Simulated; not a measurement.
# Barriers and T(E) in SiC/BP/TaC, part 4 of 5

Is SiC/BP/TaC a contact for electrons or for holes? The semiconductor is SiC zinc blende(111), undoped, with its far face capped by hydrogen, and the metal is TaC rock salt(111), with BP zinc blende(111) between them (whole bilayers). After relaxation the nearest pair at the metal is C–B at 2.46 Å, at a slant. The common net has a side of 3.097 Å, which strains the semiconductor by +0.0 %, the layer between by -3.7 % and the metal by -2.2 %, against typed lattice constants near PBE's. The first steps treat the bulk crystals alone.

PBE DFT, plane waves, PAW files (the session's first sound run).

So far, transmission at the Fermi level (a spin, zone mean): step 5 (T(E) from the semiconductor into the metal, atomic planes …) 0.00403. Also channels of the lower lead: step 5 0.0278.

## Step 6: The contact's transmission, atomic planes in the barrier 6, gap between the electrodes 9.96 Å

Level of this step: PBE DFT, plane waves, PAW files; ballistic transmission by layer matching between semi-infinite leads.

System of this step: SiC/BP/TaC. The cell holds 34 atoms: 14 C, 7 Si, 3 P, 3 B, 6 Ta and 1 H. Its edges and angles: a = 3.097 Å, b = 3.097 Å, c = 56.455 Å, α = 90.0°, β = 90.0°, γ = 120.0°. Regions: left electrode, 14 atoms (7 C and 7 Si); barrier, 6 atoms (3 P and 3 B); right electrode, 13 atoms (7 C and 6 Ta). Vacuum lies along c.

A thicker layer between them.

The input, input.yaml:

```yaml
crystal:
  lattice:
    - [3.097, 0.0, 0.0]
    - [-1.5485, 2.6820806755, 0.0]
    - [0.0, 0.0, 56.4554269068]
  atoms:
    - { symbol: C, position: [0.66666667, 0.33333333, 0.1434760207] }
    - { symbol: Si, position: [0.0, 0.0, 0.1546726296] }
    - { symbol: C, position: [0.0, 0.0, 0.1882666205] }
    - { symbol: Si, position: [0.33333333, 0.66666667, 0.1994632294] }
    - { symbol: C, position: [0.33333333, 0.66666667, 0.2330572202] }
    - { symbol: Si, position: [0.66666667, 0.33333333, 0.2442538291] }
    - { symbol: C, position: [0.66666667, 0.33333333, 0.27784782] }
    - { symbol: Si, position: [0.0, 0.0, 0.2890444289] }
    - { symbol: C, position: [0.0, 0.0, 0.3226384197] }
    - { symbol: Si, position: [0.33333333, 0.66666667, 0.3338350286] }
    - { symbol: C, position: [0.33333333, 0.66666667, 0.3674290195] }
    - { symbol: Si, position: [0.66666667, 0.33333333, 0.3786256284] }
    - { symbol: C, position: [0.66666667, 0.33333333, 0.4125405991] }
    - { symbol: Si, position: [0.0, 0.0, 0.4231040232] }
    - { symbol: P, position: [0.0, 0.0, 0.4637424503] }
    - { symbol: B, position: [0.33333333, 0.66666667, 0.4757441218] }
    - { symbol: P, position: [0.33333333, 0.66666667, 0.5107034795] }
    - { symbol: B, position: [0.66666667, 0.33333333, 0.5225953855] }
    - { symbol: P, position: [0.66666667, 0.33333333, 0.5577439927] }
    - { symbol: B, position: [0.0, 0.0, 0.5694770792] }
    - { symbol: C, position: [0.33333333, 0.66666667, 0.5995320239] }
    - { symbol: Ta, position: [0.66666667, 0.33333333, 0.6202827572] }
    - { symbol: C, position: [0.0, 0.0, 0.6435452262] }
    - { symbol: Ta, position: [0.33333333, 0.66666667, 0.6667915413] }
    - { symbol: C, position: [0.66666667, 0.33333333, 0.6900378564] }
    - { symbol: Ta, position: [0.0, 0.0, 0.7132841715] }
    - { symbol: C, position: [0.33333333, 0.66666667, 0.7365304866] }
    - { symbol: Ta, position: [0.66666667, 0.33333333, 0.7597768017] }
    - { symbol: C, position: [0.0, 0.0, 0.7830231168] }
    - { symbol: Ta, position: [0.33333333, 0.66666667, 0.8062694319] }
    - { symbol: C, position: [0.66666667, 0.33333333, 0.829515747] }
    - { symbol: Ta, position: [0.0, 0.0, 0.8527620621] }
    - { symbol: C, position: [0.33333333, 0.66666667, 0.8760083772] }
    - { symbol: H, position: [0.66666667, 0.33333333, 0.1239916228] }
kpoints:
  mp_grid: { grid: [12, 12, 1] }
scf:
  occupations: { method: fermi_dirac, width: 0.1 }
  max_iter: 150
hamiltonian:
  xc: pbe
efield:
  axis: 3
  dipole_correction: true
output:
  transmission:
    kmesh: [18, 18]
    e_range: [-2.5, 2.5]
    de: 0.05
    leads: [[5, 7], [26, 28]]
  dos: { projected: true, e_range: [-6, 5], de: 0.05 }
  write_potential: true
  write_density: true
  volumetric_format: npy
```

Command:

```
$ dft run input.yaml --threads 4 --pin off --max-ram 16384MiB --backend cpu --events-out ev --progress --plain --runs-dir out
```

Numbers of over 12 decimals in the logs are rounded to 6 here.

Output:

```text
[...]
Crystal: 34 atoms, lattice volume = 468.942 Å³
Basis set: ecut = 420 eV, 9129 PW (Γ)
Bands: 128, of which v1, the nominal top of the filled ones, is band 94 counted from 1 (93 counted from 0)
Symmetry: 6 space group operations
[...]
k-points: 19 of 144 (time reversal used)
[...]
SCF iter   1: F=—  HF=-70313.066941 eV  |F-HF|=—  |Δ(HF+E_count)|=         —  Δρ=1.02e-2  dr2=1.64e1  ethr=1.77e-3  p=-0.161 e·Å  D=-6.20e-2 V/Å  ΔV_dip=3.50 eV  dr2_dipole=8.02e0  V_vac-E_F(+/−)=6.17/2.61 eV  ⟨swp⟩=8.6  Hψ=13592  notcnv=0  defer=89
[...]
SCF iter  13: F=-70312.746154 eV  HF=-70312.746154 eV  |F-HF|=5.17e-8  |Δ(HF+E_count)|=   2.23e-8  Δρ=1.48e-6  dr2=5.32e-8  ethr=5.35e-11  p=-0.178 e·Å  D=-6.86e-2 V/Å  ΔV_dip=3.87 eV  dr2_dipole=1.31e-8  V_vac-E_F(+/−)=6.66/2.79 eV  ⟨swp⟩=17.9  Hψ=11293  notcnv=0
[...]
SCF 1 converged in 13 iterations: F = -70312.746154 eV  dr2 = 5.32e-8
[...]
transmission: 177 of 1739 steps passed
transmission: 349 of 1739 steps passed
[...]
transmission: 1739 of 1739 steps passed
[...]
SCF converged after 13 iterations
Free energy (F): -70312.746154 eV
[...]
Internal energy: -70312.545805 eV  (E = F + TS)
E sigma→0 (E₀):  -70312.645980 eV
Entropy (-TS):   -0.200348 eV (-5.893 meV/atom)
Fermi energy:    9.491920 eV
Dipole field:    D = -0.068529 V/Å  (p = -0.177595 e·Å, saw-weighted, corrected)
Work function:   Φ+ = 6.6603 eV   Φ− = 2.7919 eV
[...]
--- Band table (eV; the first three rows and the last of 19) ---
  k-point 0: bands = [... 90 lower, 9.3033, 9.3033, 9.3735, 9.3735, 9.6078, 9.9865, 9.9865, 10.1725, ... 30 higher]
  k-point 1: bands = [... 90 lower, 8.8526, 9.0191, 9.4544, 9.5969, 9.9793, 10.0786, 10.3817, 10.4548, ... 30 higher]
  k-point 2: bands = [... 90 lower, 8.6053, 8.8706, 9.0563, 9.4608, 9.7462, 10.2715, 10.2798, 10.4634, ... 30 higher]
  k-point 18: bands = [... 90 lower, 8.5044, 8.8239, 10.1595, 10.5746, 10.5934, 10.6172, 11.1088, 11.1483, ... 30 higher]
--- Transmission ---
  basis      : 73 plane waves across, 47 finite elements along
  points     : 37, standing for a mesh of 18 x 18
[...]
channels       : 9.259259e-3 a spin
[...]
slowest decay  : 0.0384 /Å at (0.4444, 0.0000)
[...]
channels       : 1.203704e0 a spin
[...]
slowest decay  : 0.3062 /Å at (0.3333, 0.3333)
  junction   : crystal 0 to crystal 1, 16.95 to 40.39 Å
    transmission   : 6.011984e-4 a spin
[...]
```

The job ended after 1.7 min (4 threads of Intel Xeon Platinum 8488C (Sapphire Rapids), shared host; peak memory 2.4 GiB; 6.5 min of CPU time).

Numbers from this step:

| Property | Result |
| --- | --- |
| free energy | -70312.7462 eV |
| Fermi energy | 9.492 eV |
| transmission at the Fermi level (a spin, zone mean) | 6.01e-4 |
| channels of the lower lead | 0.009259 |
| potential step in the lower lead | 124.9 meV |
| potential step in the upper lead | 78.5 meV |

One spin. The transmission, zone mean by energy, zero at the Fermi level:

```
energy (eV)  transmission, zone mean
      -2.50                   0.0829
      -2.35                   0.0695
      -2.25                   0.0624
      -2.10                   0.0414
      -2.05                   0.0606
      -1.95                   0.0417
      -1.80                   0.0420
      -1.70                   0.0300
      -1.55                   1.0e-6
      -1.40                        0
      -1.30                        0
      -1.15                        0
      -1.00                        0
      -0.90                        0
      -0.75                        0
      -0.60                        0
      -0.45                        0
      -0.35                        0
      -0.20                        0
      -0.05                   5.3e-4
       0.00                   6.0e-4
       0.05                  0.00127
       0.20                  0.00367
       0.35                  0.00406
       0.45                  0.00604
       0.60                  0.00809
       0.75                   0.0120
       0.90                   0.0155
       1.00                   0.0213
       1.15                   0.0381
       1.30                   0.0527
       1.40                   0.0701
       1.55                   0.0966
       1.70                    0.127
       1.80                    0.143
       1.95                    0.150
       2.10                    0.147
       2.25                    0.217
       2.30                    0.226
       2.35                    0.192
       2.50                    0.122
```

One spin. Table of open channels, zone mean by energy, zero at the Fermi level:

| energy (eV) | lower lead | upper lead |
| --- | --- | --- |
| -2.400 | 0.917 | 0.407 |
| -2.200 | 0.657 | 0.333 |
| -2.000 | 0.472 | 0.333 |
| -1.800 | 0.306 | 0.361 |
| -1.600 | 0.157 | 0.590 |
| -1.400 | 0 | 0.664 |
| -1.200 | 0 | 0.830 |
| -1.000 | 0 | 0.861 |
| -0.800 | 0 | 0.972 |
| -0.600 | 0 | 1.02 |
| -0.400 | 0 | 1.06 |
| -0.200 | 0 | 1.13 |
| 0.000 | 0.00926 | 1.20 |
| 0.200 | 0.0648 | 1.33 |
| 0.400 | 0.120 | 1.37 |
| 0.600 | 0.139 | 1.43 |
| 0.800 | 0.176 | 1.49 |
| 1.000 | 0.306 | 1.65 |
| 1.200 | 0.306 | 1.78 |
| 1.400 | 0.361 | 1.80 |
| 1.600 | 0.472 | 1.64 |
| 1.800 | 0.528 | 1.88 |
| 2.000 | 0.602 | 2.10 |
| 2.200 | 0.639 | 2.14 |
| 2.400 | 0.806 | 2.27 |

Transmission over k1 and k2. At 0.0000 eV from the Fermi level.

Ten even steps from '_' (0.0000) to '@' (0.0649):
```
____________________________________
____________________________________
____________________________________
____________________________________
____________________________________
____________________________________
____________________________________
____________________________________
@@__________________________________
____________________________________
____________________________________
____________________________________
____________________________________
____________________________________
____________________________________
____________________________________
____________________________________
@@________________@@________________
```
Columns: k1 (b1) from -0.5 to 0.444; rows upwards: k2 (b2) from -0.5 to 0.444.

Projected DOS an atom over height of the atomic layer and energy from the Fermi level. Layers: H C Si C Si C Si C Si C Si C Si C Si P B P B P B C Ta C Ta C Ta C Ta C Ta C Ta C; projections on atoms miss part of the total, and the computed bands can run out at the top of the range; a column is the mean of 3 neighbouring layers, the last of those left over.

Ten even steps from '_' (0.00 states/eV) to '@' (1.54 states/eV), each cell a mean:
```
........::::..++::..++::
....::..::--::==**--++::
........::::..::**==++..
....::::::::..::**====..
..____..::....--++--**::
____....::::..::==--==::
________......::==::::::
________........--::::::
______________..::..::--
______________..::..::++
______________::::..::%%
____________..++::..::++
____________..==....::**
__..________..::____..--
..::....__......__....--
::==::--..::::......::++
::==::==::::::::....::..
::==--==::------::::--__
::==--==::----++++==**..
::--::------::++@@@@**__
::::::::::--::::++##==__
::::::::::::::::::::::__
```
Columns: height of the atomic layer (Å) from 7.94 to 49.5 (not evenly spaced); rows upwards: energy from the Fermi level (eV) from -6 to 5.

The semiconductor's channels close between -1.50 and -0.10 eV. In the worse lead the potential repeats within 125 meV, which the program flags as too much for a lead, so a field runs through the lead, as a polar stacking gives, or the lead is short. At one or more of this run's solves the program warned of density in the dipole ramp over its bound, where dipole, forces and levels can be off.

## Step 7: T(E) from the semiconductor into the metal, atomic planes in the barrier 8, gap between the electrodes 12.62 Å

System of this step: SiC/BP/TaC. The cell holds 36 atoms: 14 C, 7 Si, 4 P, 4 B, 6 Ta and 1 H. Cell: a = 3.097 Å, b = 3.097 Å, c = 59.111 Å, α = 90.0°, β = 90.0°, γ = 120.0°. Regions: left electrode, 14 atoms (7 C and 7 Si); barrier, 8 atoms (4 P and 4 B); right electrode, 13 atoms (7 C and 6 Ta). Vacuum lies along c.

A thicker layer between them.

The input, input.yaml:

```yaml
crystal:
  lattice:
    - [3.097, 0.0, 0.0]
    - [-1.5485, 2.6820806755, 0.0]
    - [0.0, 0.0, 59.1111191616]
  atoms:
    - { symbol: C, position: [0.66666667, 0.33333333, 0.1370300565] }
    - { symbol: Si, position: [0.0, 0.0, 0.147723634] }
    - { symbol: C, position: [0.0, 0.0, 0.1798083437] }
    - { symbol: Si, position: [0.33333333, 0.66666667, 0.1905019212] }
    - { symbol: C, position: [0.33333333, 0.66666667, 0.2225866309] }
    - { symbol: Si, position: [0.66666667, 0.33333333, 0.2332802084] }
    - { symbol: C, position: [0.66666667, 0.33333333, 0.2653649181] }
    - { symbol: Si, position: [0.0, 0.0, 0.2760584956] }
    - { symbol: C, position: [0.0, 0.0, 0.3081432052] }
    - { symbol: Si, position: [0.33333333, 0.66666667, 0.3188367828] }
    - { symbol: C, position: [0.33333333, 0.66666667, 0.3509214924] }
    - { symbol: Si, position: [0.66666667, 0.33333333, 0.3616150699] }
    - { symbol: C, position: [0.66666667, 0.33333333, 0.3940063387] }
    - { symbol: Si, position: [0.0, 0.0, 0.4040951786] }
    - { symbol: P, position: [0.0, 0.0, 0.4429078382] }
    - { symbol: B, position: [0.33333333, 0.66666667, 0.4543703092] }
    - { symbol: P, position: [0.33333333, 0.66666667, 0.4877590437] }
    - { symbol: B, position: [0.66666667, 0.33333333, 0.4991166807] }
    - { symbol: P, position: [0.66666667, 0.33333333, 0.5326861622] }
    - { symbol: B, position: [0.0, 0.0, 0.5440437992] }
    - { symbol: P, position: [0.0, 0.0, 0.5776132807] }
    - { symbol: B, position: [0.33333333, 0.66666667, 0.5888192335] }
    - { symbol: C, position: [0.66666667, 0.33333333, 0.6175238962] }
    - { symbol: Ta, position: [0.0, 0.0, 0.6373423587] }
    - { symbol: C, position: [0.33333333, 0.66666667, 0.659559712] }
    - { symbol: Ta, position: [0.66666667, 0.33333333, 0.6817616372] }
    - { symbol: C, position: [0.0, 0.0, 0.7039635623] }
    - { symbol: Ta, position: [0.33333333, 0.66666667, 0.7261654875] }
    - { symbol: C, position: [0.66666667, 0.33333333, 0.7483674126] }
    - { symbol: Ta, position: [0.0, 0.0, 0.7705693378] }
    - { symbol: C, position: [0.33333333, 0.66666667, 0.7927712629] }
    - { symbol: Ta, position: [0.66666667, 0.33333333, 0.8149731881] }
    - { symbol: C, position: [0.0, 0.0, 0.8371751132] }
    - { symbol: Ta, position: [0.33333333, 0.66666667, 0.8593770383] }
    - { symbol: C, position: [0.66666667, 0.33333333, 0.8815789635] }
    - { symbol: H, position: [0.66666667, 0.33333333, 0.1184210365] }
kpoints:
  mp_grid: { grid: [12, 12, 1] }
scf:
  occupations: { method: fermi_dirac, width: 0.1 }
  max_iter: 150
hamiltonian:
  xc: pbe
efield:
  axis: 3
  dipole_correction: true
output:
  transmission:
    kmesh: [18, 18]
    e_range: [-2.5, 2.5]
    de: 0.05
    leads: [[5, 7], [28, 30]]
  dos: { projected: true, e_range: [-6, 5], de: 0.05 }
  write_potential: true
  write_density: true
  volumetric_format: npy
```

Output:

```text
[...]
Crystal: 36 atoms, lattice volume = 491.001 Å³
Basis set: ecut = 420 eV, 9533 PW (Γ)
Bands: 134, of which v1, the nominal top of the filled ones, is band 98 counted from 1 (97 counted from 0)
Symmetry: 6 space group operations
[...]
k-points: 19 of 144 (time reversal used)
[...]
points     : 37, standing for a mesh of 18 x 18
[...]
channels       : 9.259259e-3 a spin
[...]
slowest decay  : 0.0537 /Å at (0.4444, 0.0000)
[...]
channels       : 1.203704e0 a spin
[...]
slowest decay  : 0.3061 /Å at (0.3333, 0.3333)
  junction   : crystal 0 to crystal 1, 16.95 to 43.05 Å
    transmission   : 1.621092e-4 a spin
[...]
[key lines of the parts left out:]
SCF converged after 14 iterations
Free energy (F): -71225.072522 eV
Fermi energy:    9.531662 eV
Dipole field:    D = -0.065311 V/Å  (p = -0.177217 e·Å, saw-weighted, corrected)
Work function:   Φ+ = 6.6636 eV   Φ− = 2.8032 eV
```

The job ended after 1.8 min (4 threads; peak memory 2.6 GiB).

The semiconductor's channels close between -1.50 and -0.05 eV. In the worse lead the potential repeats within 120 meV, which the program flags as too much for a lead, so a field runs through the lead, as a polar stacking gives, or the lead is short. At one or more of this run's solves the program warned of density in the dipole ramp over its bound, where dipole, forces and levels can be off.

## Step 8: Comparing the runs

Times are for 4 threads of Intel Xeon Platinum 8488C (Sapphire Rapids), shared host. Results by setting:

| no. | gap between the electrodes (Å) | potential step in the lower lead (meV) | time | memory (GiB) |
| --- | --- | --- | --- | --- |
| 1 | 7.3 | 126.1 | 95 s | 2.2 |
| 2 | 9.96 | 124.9 | 1.7 min | 2.4 |
| 3 | 12.62 | 120.3 | 1.8 min | 2.6 |

The runs together. Transmission, zone mean against energy, zero at the Fermi level:

```csv
energy (eV),7.3,9.96,12.62
-2.400,0.0593,0.0686,0.0642
-2.300,0.0777,0.0683,0.0607
-2.200,0.0536,0.0445,0.0466
-2.000,0.0543,0.0466,0.0283
-1.800,0.0516,0.0420,0.0293
-1.600,0.0117,0.0215,0.0350
-1.400,0,0,0
-1.200,0,0,0
-1.000,0,0,0
-0.800,0,0,0
-0.600,0,0,0
-0.400,0,0,0
-0.200,0,0,0
0.000,0.00403,6.0e-4,1.6e-4
0.200,0.0107,0.00367,0.00116
0.400,0.0142,0.00551,0.00202
0.600,0.0187,0.00809,0.00383
0.800,0.0228,0.0128,0.00727
1.000,0.0373,0.0213,0.0182
1.200,0.0480,0.0422,0.0313
1.400,0.0772,0.0701,0.0372
1.600,0.156,0.105,0.0717
1.750,0.196,0.142,0.104
1.800,0.176,0.143,0.115
2.000,0.169,0.153,0.183
2.200,0.220,0.208,0.185
2.300,0.267,0.226,0.184
2.350,0.294,0.192,0.187
2.400,0.280,0.171,0.206
2.450,0.284,0.153,0.216
```

(Part 4 of 5 ends here.)

[Logs are printed without paths, hosts, clocks, repeated set-up lines and the standing remarks that a program may print on its own settings, such as how far it seeks lower states.]

[Hosts, paths, dates, database ids (printed as entryN), source tags and the programs' standing remarks are cut or masked in the printed files.]
